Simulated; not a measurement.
**SiC (F-43m): C_i (6-fold void), q = −2**

Wanted: the geometry of C_i (6-fold void) at charge −2 in SiC (F-43m), and the states that it brings. We take a cell of 54 host atoms with 1 C put in.

Calculated with an electronic-structure code; plane-wave PAW DFT, r2SCAN; relaxation and single points of a defect supercell at fixed charge in a uniform background.

## Step 1: The starting structure

The cell holds 55 atoms: 27 Si and 28 C. Its edges and angles: a = 9.242 Å, b = 9.242 Å, c = 9.242 Å, α = 60.0°, β = 60.0°, γ = 60.0°. It derives from SiC (space group F-43m). Nearest the centre at fractional (0.208, 0.208, 0.708): C55 at 0.00 Å, C6 at 1.81 Å, Si23 at 1.81 Å, Si11 at 1.81 Å, C24 at 1.81 Å, C12 at 1.81 Å, Si29 at 1.81 Å, C10 at 2.83 Å. The cell carries charge −2.

Known beforehand: the electronic dielectric constant, 7.01, and the static one, 10.34, computed on the host (DFPT, PBEsol, on the LDA cell), and a cell off the functional's own equilibrium shifts the ionic part.

The cell's shortest repeat is 9.2 Å.

## Step 2: Geometry, r2SCAN

Random displacements of about 0.05 Å break the site symmetry at the start, so that the relaxation can reach a distorted minimum if there is one. Forces are taken on a 2×2×2 shifted mesh. The cell holds 2 electrons more than the neutral one, with a uniform background that keeps it neutral on the whole.

Contents of qm2.relax/input.yaml:

```yaml
crystal:
  lattice:
    - [0.0, 6.53484224, 6.53484224]
    - [6.53484224, 0.0, 6.53484224]
    - [6.53484224, 6.53484224, 0.0]
  atoms:
    - { symbol: Si, position: [0.0, 0.0, 0.0] }
    - { symbol: C, position: [0.08333333, 0.08333333, 0.08333333] }
    - { symbol: Si, position: [0.0, 0.0, 0.33333333] }
    - { symbol: C, position: [0.08333333, 0.08333333, 0.41666667] }
    - { symbol: Si, position: [0.0, 0.0, 0.66666667] }
    - { symbol: C, position: [0.08333333, 0.08333333, 0.75] }
    - { symbol: Si, position: [0.0, 0.33333333, 0.0] }
    - { symbol: C, position: [0.08333333, 0.41666667, 0.08333333] }
    - { symbol: Si, position: [0.0, 0.33333333, 0.33333333] }
    - { symbol: C, position: [0.08333333, 0.41666667, 0.41666667] }
    - { symbol: Si, position: [0.0, 0.33333333, 0.66666667] }
    - { symbol: C, position: [0.08333333, 0.41666667, 0.75] }
    - { symbol: Si, position: [0.0, 0.66666667, 0.0] }
    - { symbol: C, position: [0.08333333, 0.75, 0.08333333] }
    - { symbol: Si, position: [0.0, 0.66666667, 0.33333333] }
    - { symbol: C, position: [0.08333333, 0.75, 0.41666667] }
    - { symbol: Si, position: [0.0, 0.66666667, 0.66666667] }
    - { symbol: C, position: [0.08333333, 0.75, 0.75] }
    - { symbol: Si, position: [0.33333333, 0.0, 0.0] }
    - { symbol: C, position: [0.41666667, 0.08333333, 0.08333333] }
    - { symbol: Si, position: [0.33333333, 0.0, 0.33333333] }
    - { symbol: C, position: [0.41666667, 0.08333333, 0.41666667] }
    - { symbol: Si, position: [0.33333333, 0.0, 0.66666667] }
    - { symbol: C, position: [0.41666667, 0.08333333, 0.75] }
    - { symbol: Si, position: [0.33333333, 0.33333333, 0.0] }
    - { symbol: C, position: [0.41666667, 0.41666667, 0.08333333] }
    - { symbol: Si, position: [0.33333333, 0.33333333, 0.33333333] }
    - { symbol: C, position: [0.41666667, 0.41666667, 0.41666667] }
    - { symbol: Si, position: [0.33333333, 0.33333333, 0.66666667] }
    - { symbol: C, position: [0.41666667, 0.41666667, 0.75] }
    - { symbol: Si, position: [0.33333333, 0.66666667, 0.0] }
    - { symbol: C, position: [0.41666667, 0.75, 0.08333333] }
    - { symbol: Si, position: [0.33333333, 0.66666667, 0.33333333] }
    - { symbol: C, position: [0.41666667, 0.75, 0.41666667] }
    - { symbol: Si, position: [0.33333333, 0.66666667, 0.66666667] }
    - { symbol: C, position: [0.41666667, 0.75, 0.75] }
    - { symbol: Si, position: [0.66666667, 0.0, 0.0] }
    - { symbol: C, position: [0.75, 0.08333333, 0.08333333] }
    - { symbol: Si, position: [0.66666667, 0.0, 0.33333333] }
    - { symbol: C, position: [0.75, 0.08333333, 0.41666667] }
    - { symbol: Si, position: [0.66666667, 0.0, 0.66666667] }
    - { symbol: C, position: [0.75, 0.08333333, 0.75] }
    - { symbol: Si, position: [0.66666667, 0.33333333, 0.0] }
    - { symbol: C, position: [0.75, 0.41666667, 0.08333333] }
    - { symbol: Si, position: [0.66666667, 0.33333333, 0.33333333] }
    - { symbol: C, position: [0.75, 0.41666667, 0.41666667] }
    - { symbol: Si, position: [0.66666667, 0.33333333, 0.66666667] }
    - { symbol: C, position: [0.75, 0.41666667, 0.75] }
    - { symbol: Si, position: [0.66666667, 0.66666667, 0.0] }
    - { symbol: C, position: [0.75, 0.75, 0.08333333] }
    - { symbol: Si, position: [0.66666667, 0.66666667, 0.33333333] }
    - { symbol: C, position: [0.75, 0.75, 0.41666667] }
    - { symbol: Si, position: [0.66666667, 0.66666667, 0.66666667] }
    - { symbol: C, position: [0.75, 0.75, 0.75] }
    - { symbol: C, position: [0.208333, 0.208333, 0.708333] }
  host:
    repeats: [3, 3, 3]
    atoms:
      - { symbol: Si, position: [0.0, 0.0, 0.0] }
      - { symbol: C, position: [0.25, 0.25, 0.25] }
total_charge: -2
basis:
  ecutwfc: 500
  xc_grid: 2
hamiltonian:
  xc: r2scan
kpoints:
  mp_grid: { grid: [2, 2, 2], shift: [0.5, 0.5, 0.5] }
scf:
  occupations: { method: fixed }
  max_iter: 60
output:
  forces: true
  charged_corrections:
    epsilon: 7.01
    static_epsilon: 10.34
    defect_position: [0.208333, 0.208333, 0.708333]
relax:
  f_tol: 0.02
  max_steps: 80
  random_displacement: { amplitude: 0.05, seed: 6889 }
checkpoint:
  write: "../qm2.relax.run"
  compress: false
  write_wavefunctions: true
  write_every: 100000
```

Command:

```
$ dft run input.yaml --threads 4 --pin off --max-ram 7536MiB --backend cpu --events-out ev --progress --plain --runs-dir out
```

Numbers of over 12 decimals in the logs are rounded to 6 here.

The log of the run:

```text
[... repeated set-up lines and file paths are left out, and long positions are rounded to six places ...]
Engine: dft, aarch64-unknown-linux-gnu
Pseudopotentials: kind: paw
Pseudopotential: Si, paw, valence charge 4, recommended cutoff 500 eV (meta_gga), Si.paw
Pseudopotential: C, paw, valence charge 4, recommended cutoff 500 eV (meta_gga), C.paw
Functional definition: r2SCAN
  parameter k0 = 0.174
  parameter k1 = 0.065
  parameter a1 = 4.9479
  exchange = r2scan_x(k0 = k0, k1 = k1, a1 = a1)
  correlation = r2scan_c
Crystal: 55 atoms, lattice volume = 558.130 Å³
Basis set: ecut = 500 eV, 14163 PW (Γ), exchange–correlation on 144×144×144 points (8 copies of the dense FFT grid, shifted against one another)
Bands: 166, of which v1, the nominal top of the filled ones, is band 111 counted from 1 (110 counted from 0)
Symmetry: 1 space group operations
k-points: 4 of 8 (time reversal used)
Non-local potential: Si, projectors of the file, l = 0: 2, l = 1: 2, l = 2: 2
Non-local potential: C, projectors of the file, l = 0: 2, l = 1: 2, l = 2: 1
PAW form: soft (Blöchl's): semilocal exchange-correlation on the pseudo side does not see the compensation charge
PAW frozen core: Si, regenerated for the run's functional (the file was generated under x = pbe(κ = 0.804, μ = 0.219515), c = pbe(β = 0.066725))
PAW frozen core: C, regenerated for the run's functional (the file was generated under x = pbe(κ = 0.804, μ = 0.219515), c = pbe(β = 0.066725))
PAW one-centre angular grid: Si, 302 points (default); XC on 160 Gauss nodes
PAW one-centre angular grid: C, 302 points (default); XC on 239 of its mesh's 2573 points in the sphere
Initial density: superposition of atomic densities (neutral atoms scaled as one to the charged cell's electrons: chi_scale 0, normalization atom), corrected by the library's trained network
Initial wavefunctions: pseudopotential atomic-orbital guess
Functional: x = r2scan, c = r2scan; τ floored in thin density (d = 2e-4 eV/Å³)
SCF iter   1: F=—  HF=-24280.338928 eV  |F-HF|=—  |Δ(HF+E_count)|=         —  Δρ=1.04e-2  dr2=5.93e-1  dr2_τ=5.14e0  ethr=1.77e-3  ⟨swp⟩=5.0  Hψ=2362  notcnv=0  defer=212
preconditioner: auto → Resta (q_TF=auto, 2.340 Å⁻¹)  ε∞=4.3  [insulator: Δε(μ)=0.191 eV  Ē_g=12.819 eV  n_scr=112 (ndim 8)  ℏωp=23.4 eV  f_vac=0.000  ε∞_Penn≈4.3]
SCF iter   2: F=—  HF=-24281.459296 eV  |F-HF|=—  |Δ(HF+E_count)|=    1.12e0  Δρ=5.19e-3  dr2=1.09e-1  dr2_τ=7.36e-3  ethr=2.67e-4  ⟨swp⟩=2.0  Hψ=1148  notcnv=0  defer=212
SCF iter   3: F=—  HF=-24281.445725 eV  |F-HF|=—  |Δ(HF+E_count)|=   1.36e-2  Δρ=1.62e-3  dr2=1.19e-2  dr2_τ=7.85e-4  ethr=4.92e-5  ⟨swp⟩=3.0  Hψ=922  notcnv=0  defer=212
SCF iter   4: F=—  HF=-24281.444174 eV  |F-HF|=—  |Δ(HF+E_count)|=   1.55e-3  Δρ=3.01e-4  dr2=7.18e-4  dr2_τ=4.91e-5  ethr=5.36e-6  ⟨swp⟩=2.0  Hψ=739  notcnv=0  defer=212
SCF iter   5: F=—  HF=-24281.443987 eV  |F-HF|=—  |Δ(HF+E_count)|=   1.87e-4  Δρ=1.57e-4  dr2=2.20e-4  dr2_τ=1.43e-5  ethr=3.23e-7  ⟨swp⟩=2.0  Hψ=914  notcnv=0  defer=211
SCF iter   6: F=—  HF=-24281.443988 eV  |F-HF|=—  |Δ(HF+E_count)|=   7.37e-7  Δρ=5.27e-5  dr2=2.20e-5  dr2_τ=6.27e-7  ethr=9.92e-8  ⟨swp⟩=2.5  Hψ=796  notcnv=0  defer=211
SCF iter   7: F=-24281.443990 eV  HF=-24281.443991 eV  |F-HF|=9.56e-7  |Δ(HF+E_count)|=   2.89e-6  Δρ=1.63e-5  dr2=2.32e-6  dr2_τ=1.26e-7  ethr=4.50e-9  ⟨swp⟩=4.0  Hψ=1904  notcnv=0
SCF 1 converged in 7 iterations: F = -24281.443990 eV  dr2 = 2.32e-6
  greatest PAW one-centre occupation: 0.766 electrons in one spin orbital (limit 2), on the C atom at site 54 (counted from 0), in its partial waves of l = 0
relax step   1: F+E_penalty+E_count = -24281.44398965 eV  Δ(F+E_penalty+E_count) = +0.000e0 eV  max|allowed force component| = 5.082e0 eV/Å  Δτ_max = 0.0000 Å  (7 SCF iters, dr2 threshold 1.00e-5 eV, accepted)
[... the SCF cycles and remarks between the steps are left out from here to the last step ...]
relax step   2: F+E_penalty+E_count = -24283.13002129 eV  Δ(F+E_penalty+E_count) = -1.686e0 eV  max|allowed force component| = 3.140e0 eV/Å  Δτ_max = 0.0606 Å  (6 SCF iters, dr2 threshold 1.00e-4 eV, accepted)
relax step   3: F+E_penalty+E_count = -24284.15732430 eV  Δ(F+E_penalty+E_count) = -1.027e0 eV  max|allowed force component| = 1.539e0 eV/Å  Δτ_max = 0.2000 Å  (6 SCF iters, dr2 threshold 1.00e-4 eV, accepted)
relax step   4: F+E_penalty+E_count = -24284.93482884 eV  Δ(F+E_penalty+E_count) = -7.775e-1 eV  max|allowed force component| = 1.961e0 eV/Å  Δτ_max = 0.2000 Å  (6 SCF iters, dr2 threshold 1.00e-4 eV, accepted)
relax step   5: F+E_penalty+E_count = -24285.47789390 eV  Δ(F+E_penalty+E_count) = -5.431e-1 eV  max|allowed force component| = 1.770e0 eV/Å  Δτ_max = 0.1917 Å  (6 SCF iters, dr2 threshold 1.00e-4 eV, accepted)
relax step   6: F+E_penalty+E_count = -24286.05260224 eV  Δ(F+E_penalty+E_count) = -5.747e-1 eV  max|allowed force component| = 1.309e0 eV/Å  Δτ_max = 0.2000 Å  (7 SCF iters, dr2 threshold 1.00e-4 eV, accepted)
relax step   7: F+E_penalty+E_count = -24286.35420229 eV  Δ(F+E_penalty+E_count) = -3.016e-1 eV  max|allowed force component| = 2.141e0 eV/Å  Δτ_max = 0.1952 Å  (7 SCF iters, dr2 threshold 1.00e-4 eV, accepted)
relax step   8: F+E_penalty+E_count = -24286.86307273 eV  Δ(F+E_penalty+E_count) = -5.089e-1 eV  max|allowed force component| = 6.826e-1 eV/Å  Δτ_max = 0.2000 Å  (7 SCF iters, dr2 threshold 1.00e-4 eV, accepted)
relax step   9: F+E_penalty+E_count = -24286.89778558 eV  Δ(F+E_penalty+E_count) = -3.471e-2 eV  max|allowed force component| = 1.445e0 eV/Å  Δτ_max = 0.1365 Å  (6 SCF iters, dr2 threshold 4.74e-5 eV, accepted)
relax step  10: F+E_penalty+E_count = -24286.94977027 eV  Δ(F+E_penalty+E_count) = -5.198e-2 eV  max|allowed force component| = 2.814e0 eV/Å  Δτ_max = 0.1825 Å  (6 SCF iters, dr2 threshold 1.00e-4 eV, accepted)
relax step  11: F+E_penalty+E_count = -24287.18725282 eV  Δ(F+E_penalty+E_count) = -2.375e-1 eV  max|allowed force component| = 9.190e-1 eV/Å  Δτ_max = 0.2000 Å  (7 SCF iters, dr2 threshold 1.00e-4 eV, accepted)
relax step  12: F+E_penalty+E_count = -24287.26640499 eV  Δ(F+E_penalty+E_count) = -7.915e-2 eV  max|allowed force component| = 2.450e-1 eV/Å  Δτ_max = 0.0504 Å  (5 SCF iters, dr2 threshold 9.01e-5 eV, accepted)
relax step  13: F+E_penalty+E_count = -24287.26948311 eV  Δ(F+E_penalty+E_count) = -3.078e-3 eV  max|allowed force component| = 2.061e-1 eV/Å  Δτ_max = 0.0394 Å  (6 SCF iters, dr2 threshold 4.27e-6 eV, accepted)
relax step  14: F+E_penalty+E_count = -24287.24697268 eV  Δ(F+E_penalty+E_count) = +2.251e-2 eV  max|allowed force component| = 7.350e-1 eV/Å  Δτ_max = 0.0594 Å  (6 SCF iters, dr2 threshold 3.02e-6 eV, rejected (line search))
relax step  15: F+E_penalty+E_count = -24287.27138943 eV  Δ(F+E_penalty+E_count) = -1.906e-3 eV  max|allowed force component| = 1.843e-1 eV/Å  Δτ_max = 0.0200 Å  (7 SCF iters, accepted)
relax step  16: F+E_penalty+E_count = -24287.27293813 eV  Δ(F+E_penalty+E_count) = -1.549e-3 eV  max|allowed force component| = 4.223e-2 eV/Å  Δτ_max = 0.0101 Å  (4 SCF iters, dr2 threshold 2.40e-5 eV, accepted)
relax step  17: F+E_penalty+E_count = -24287.27314796 eV  Δ(F+E_penalty+E_count) = -2.098e-4 eV  max|allowed force component| = 5.264e-2 eV/Å  Δτ_max = 0.0068 Å  (6 SCF iters, accepted)
SCF iter   1: F=—  HF=-24287.273731 eV  |F-HF|=—  |Δ(HF+E_count)|=         —  Δρ=2.83e-4  dr2=5.60e-4  dr2_τ=3.28e-4  ethr=1.02e-6  ⟨swp⟩=5.0  Hψ=1332  notcnv=0  defer=212
SCF iter   2: F=—  HF=-24287.273637 eV  |F-HF|=—  |Δ(HF+E_count)|=   9.37e-5  Δρ=1.37e-4  dr2=1.21e-4  dr2_τ=6.14e-6  ethr=2.52e-7  ⟨swp⟩=2.0  Hψ=957  notcnv=0  defer=193
SCF iter   3: F=—  HF=-24287.273616 eV  |F-HF|=—  |Δ(HF+E_count)|=   2.07e-5  Δρ=6.34e-5  dr2=2.70e-5  dr2_τ=1.55e-6  ethr=5.43e-8  ⟨swp⟩=2.0  Hψ=914  notcnv=0  defer=193
SCF iter   4: F=—  HF=-24287.273353 eV  |F-HF|=—  |Δ(HF+E_count)|=   2.63e-4  Δρ=1.36e-5  dr2=6.21e-7  dr2_τ=4.54e-8  ethr=1.21e-8  ⟨swp⟩=2.0  Hψ=915  notcnv=0  defer=193
SCF iter   5: F=-24287.273354 eV  HF=-24287.273354 eV  |F-HF|=7.70e-9  |Δ(HF+E_count)|=   2.69e-7  Δρ=3.20e-6  dr2=5.52e-8  dr2_τ=8.57e-9  ethr=4.50e-11  ⟨swp⟩=5.0  Hψ=2153  notcnv=0
SCF 18 converged in 5 iterations: F = -24287.273354 eV  dr2 = 5.52e-8
relax step  18: F+E_penalty+E_count = -24287.27335361 eV  Δ(F+E_penalty+E_count) = -2.056e-4 eV  max|allowed force component| = 9.400e-3 eV/Å  Δτ_max = 0.0037 Å  (5 SCF iters, accepted)
NSCF: frozen V_eff on 4 k-points
the band table was solved once a step of the walk had ended and its energy, with any forces and stress, was formed, with the checks that follow a solve (3783 applications of the Hamiltonian). They found nothing against the state; [...]
iter 1 solved again at ethr=2.48e-11 eV; its pass at ethr=3.10e-3 eV (dr2=5.51e-8 eV) is discarded
SCF iter   1: F=—  HF=-24287.273354 eV  |F-HF|=—  |Δ(HF+E_count)|=         —  Δρ=3.20e-6  dr2=5.52e-8  dr2_τ=8.57e-9  ethr=2.48e-11  ⟨swp⟩=1.0  Hψ=1844  notcnv=0
SCF iter   2: F=-24287.273354 eV  HF=-24287.273354 eV  |F-HF|=6.36e-9  |Δ(HF+E_count)|=   4.16e-9  Δρ=1.72e-6  dr2=1.21e-8  dr2_τ=6.92e-10  ethr=2.48e-11  ⟨swp⟩=4.0  Hψ=1595  notcnv=0
SCF 19 converged in 2 iterations: F = -24287.273354 eV  dr2 = 1.21e-8
NSCF: frozen V_eff on 4 k-points
the band table was solved once a step of the walk had ended and its energy, with any forces and stress, was formed, with the checks that follow a solve (2402 applications of the Hamiltonian). They found nothing against the state; [...]
SCF converged after 2 iterations
Free energy (F): -24287.273354 eV
Harris-Foulkes:  -24287.273354 eV  (|F-HF|=6.36e-9)
Internal energy: -24287.273354 eV  (E = F + TS)
E sigma→0 (E₀):  -24287.273354 eV
Fermi energy:    11.556009 eV
--- Per-component energies (eV) ---
  E_band       = 742.217962
  E_kinetic    = 3826.265125
  E_local      = -2944.904189  (includes V_loc(G=0)·N_el)
  E_nonlocal   = 1400.888709
  E_hartree    = 935.637375
  E_xc         = -2813.554961
  E_vxc        = -3311.325741  (∫ρ·V_xc dr)
  E_paw        = -16851.733398  (= ΣΔE_a)
  E_vpaw       = -256.550054  (= ΣTr[D̂ρ^β])
  E_aug_tail   = 0.000228  (compensation charges beyond the density's cutoff)
  E_vtau       = 156.569340  (kinetic-family band-sum trace: ∫τ·v_τ [+ j·A + Jᵃ·Aᵃ] dr)
  E_ewald      = -7837.114888
  E_core_change = -2.757355  (= ΣΔE_core)
  E_smearing   = -0.000000  (= −TS)
  E_closure    = 0.000000  (closes the sum)
  E_deformation_potential = -36.619472  (in the stress; not in F)
  Σ components = -24287.273354   (vs F -24287.273354, Δ=0.00e0)
--- Forces (eV/Å), atoms counted from 1 ---
  atom   1  Si     0.00298736     0.00292052     0.00058017
  atom   2  C     -0.00628702    -0.00252904     0.00085087
  [... 3 atoms left out ...]
  atom   6  C     -0.00227224     0.00943299     0.00627321
  [... 3 atoms left out ...]
  atom  10  C      0.00037838     0.00143313    -0.00079151
  atom  11  Si     0.00530065    -0.00080332     0.00388252
  atom  12  C     -0.00600740     0.00141822    -0.00200116
  [... 9 atoms left out ...]
  atom  22  C     -0.00109551    -0.00088788    -0.00101246
  atom  23  Si     0.00844084    -0.00168905    -0.00481576
  atom  24  C      0.00036800     0.00259232     0.00019445
  [... 2 atoms left out ...]
  atom  27  Si     0.00084210    -0.00083098    -0.00005572
  [... 1 atom left out ...]
  atom  29  Si     0.00096266    -0.00234230    -0.00662757
  [... 25 atoms left out ...]
  atom  55  C     -0.00684213     0.00066402     0.00813964
  max |Σ_I F_I| component: 8.82e-3 eV/Å
--- Charged-cell corrections in eV (Makov–Payne, q = -2.000 e, ε = 10.340) ---
  F (periodic)     = -24287.273354  (uncorrected; the corrections below are reported, never added to it)
  E_corr1          = +0.977063  (monopole, q²α_M/2εL)
  F Makov-Payne    = -24286.296291  (F + E_corr1; no measured alignment; for a localised charge, not one spread in a band: unchecked)
  no potential alignment in this run, which stands beside a crystal: run the host's input off dft write-host-input, and read the two finished runs by dft place-levels (neither reads a slab, a wire or a sheet, whose cell leaves a vacuum)
--- Band table (eV) ---
  k-point 0: bands = ["-6.9218", "-6.0954", "-5.4475", "-4.9012", [... 158 left out ...] "18.3581", "18.4277", "18.5384", "18.7085"]
  k-point 1: bands = ["-6.7159", "-6.1330", "-5.7927", "-5.4511", [... 158 left out ...] "18.2347", "18.2973", "18.3656", "18.4150"]
  [... further k-points left out ...]
--- Relaxed structure (18 steps of the walk, 17 accepted, 0 SCFs on fresh bases) ---
  F+E_penalty+E_count = -24287.27335361 eV   max|allowed force component| = 9.400e-3 eV/Å
  atoms:
    - { symbol: Si, position: [-0.000986, 0.003887, -0.003602] }
    - { symbol: C, position: [0.076388, 0.088254, 0.087041] }
    [... 3 atoms left out ...]
    - { symbol: C, position: [0.068948, 0.082712, 0.748266] }
    [... 3 atoms left out ...]
    - { symbol: C, position: [0.080700, 0.416100, 0.418011] }
    - { symbol: Si, position: [-0.000976, 0.330816, 0.669440] }
    - { symbol: C, position: [0.076403, 0.421442, 0.753819] }
    [... 9 atoms left out ...]
    - { symbol: C, position: [0.414879, 0.081111, 0.411351] }
    - { symbol: Si, position: [0.315059, -0.009377, 0.656175] }
    - { symbol: C, position: [0.476596, 0.097048, 0.762605] }
    [... 2 atoms left out ...]
    - { symbol: Si, position: [0.330930, 0.330936, 0.335829] }
    [... 1 atom left out ...]
    - { symbol: Si, position: [0.330684, 0.324949, 0.674496] }
    [... 25 atoms left out ...]
    - { symbol: C, position: [0.325190, 0.093121, 0.758813] }
```

Run time: 5.9 min. Hardware: 4 threads of Arm Neoverse V2, shared host; peak memory 2.8 GiB; 23 min of CPU time.

Relaxation path:

```csv
step,energy less that of the first step (eV),largest force component (eV/Å)
1,0.0000,5.0821
2,-1.6860,3.1403
3,-2.7133,1.5392
4,-3.4908,1.9610
5,-4.0339,1.7697
6,-4.6086,1.3091
7,-4.9102,2.1407
8,-5.4191,0.6826
9,-5.4538,1.4454
10,-5.5058,2.8141
11,-5.7433,0.9190
12,-5.8224,0.2450
13,-5.8255,0.2061
14,-5.8030,0.7350
15,-5.8274,0.1843
16,-5.8289,0.0422
17,-5.8292,0.0526
18,-5.8294,0.0094
```

Relaxation step 14 was tried and not accepted.

The atoms that moved most (Å, from the sites as typed, ahead of the random displacement, the mean shift of all atoms taken out):

```csv
atom,dx,dy,dz,length
C55,-0.415,1.088,0.017,1.164
C24,0.180,0.468,0.488,0.700
Si23,-0.122,-0.194,-0.174,0.288
Si41,-0.086,0.122,0.142,0.206
C6,-0.008,-0.111,-0.091,0.144
Si19,0.004,-0.085,0.048,0.098
C42,0.001,0.047,0.067,0.081
Si29,0.004,0.028,-0.065,0.071
```

The largest force component ends at 0.0094 eV/Å, within the tolerance of 0.02 eV/Å. The energy fell by 5.83 eV, counted from the randomly displaced start.

Neighbours of C55 at the end:

```csv
atom,distance (Å)
C24,1.436
Si23,1.698
Si19,1.897
Si29,1.897
C6,2.469
C2,2.735
C12,2.736
Si41,2.807
```

Among the bonds that opened: C24–Si23 1.89 to 2.84 Å.

Among the atoms that came to bonding distance: Si19–C55 1.90 Å (from 2.83); C24–C55 1.44 Å (from 1.81).

[end of part 1 of 2]

[Logs are printed without paths, hosts, clocks, repeated set-up lines and the standing remarks that a program may print on its own settings, such as how far it seeks lower states.]

[Hosts, paths, dates, database ids (printed as entryN), source tags and the programs' standing remarks are cut or masked in the printed files.]

[A defect's name tells the site on which it was built; relaxed atoms can leave that site.]

[For some hosts the program warned that the k-mesh of the response run may be too coarse for force constants and the static dielectric constant; such warnings are not shown here.]
